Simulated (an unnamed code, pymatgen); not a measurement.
# From a powder pattern to the unit cell

The list is the powder pattern of one crystalline phase, taken with Cu Kα1 X-rays, λ = 1.54056 Å. Its formula is Ti3Mo. Its calculated density is 5.94 g/cm³.

The pattern is calculated, not measured: kinematic powder X-ray diffraction, neutral independent atoms without anomalous dispersion, Lorentz-polarisation factor of an unpolarised beam without monochromator (pymatgen; no thermal factor). Listed are lines of intensity 0.1 or more between 5° and 90°.

```tsv
2θ (°)	I
21.873	14.0
31.126	11.8
38.368	100.0
44.597	47.5
50.203	6.3
55.383	4.8
64.905	28.6
69.382	3.2
73.731	2.2
77.985	32.9
82.173	9.6
86.320	1.6
```

Find the lattice, the cell and the symmetry.

Take 1/d² = (2 sin θ/λ)² for each line. The values are whole multiples N of one number, 0.060662 Å⁻², so the metric is cubic with N = h² + k² + l².

| 2θ (°) | 1/d² (Å⁻²) | N | hkl | a = d√N (Å) |
| --- | --- | --- | --- | --- |
| 21.873 | 0.06066 | 1 | 100 | 4.0601 |
| 31.126 | 0.12132 | 2 | 110 | 4.0602 |
| 38.368 | 0.18199 | 3 | 111 | 4.0601 |
| 44.597 | 0.24264 | 4 | 200 | 4.0602 |
| 50.203 | 0.30331 | 5 | 210 | 4.0601 |
| 55.383 | 0.36397 | 6 | 211 | 4.0601 |
| 64.905 | 0.48529 | 8 | 220 | 4.0602 |
| 69.382 | 0.54595 | 9 | 221, 300 | 4.0602 |
| 73.731 | 0.60662 | 10 | 310 | 4.0601 |
| 77.985 | 0.66728 | 11 | 311 | 4.0602 |
| 82.173 | 0.72794 | 12 | 222 | 4.0602 |
| 86.320 | 0.78861 | 13 | 320 | 4.0601 |

Cell: a = 4.0601 Å; volume 66.9 Å³.

In the true structure no condition holds for general hkl: the lattice is primitive. The space group sets no further condition on zones or rows. Absences alone leave P23, Pm-3, P432, P-43m and Pm-3m; intensities must choose among them.

Z = ρV/(1.6605 M) = 5.94 × 66.9/(1.6605 × 239.54) = 1.00, so Z = 1.

Structure used (Ti3Mo, Pm-3m (no. 221)):

```csv
site,atom,x,y,z
1a,Mo,0,0,0
3c,Ti,1/2,1/2,0
```

A made-up structure: cell and coordinates come from a PBE relaxation of a made-up starting structure.

Wall times of the underlying runs (Ti3Mo), all on 4 threads of AMD EPYC 7R13 (Zen 3), shared host:

| program | run | level | atoms | k-mesh | cutoff | wall time |
| --- | --- | --- | --- | --- | --- | --- |
| pymatgen | X-ray powder pattern | – | – | – | – | 3.3 s |
| unnamed code | cell relaxation | PBE | 4 | 7×7×7 | 420 eV | 5 s |

[Logs are printed without paths, hosts, clocks, repeated set-up lines and the standing remarks that a program may print on its own settings, such as how far it seeks lower states.]

[A formula made up here can match a known compound.]
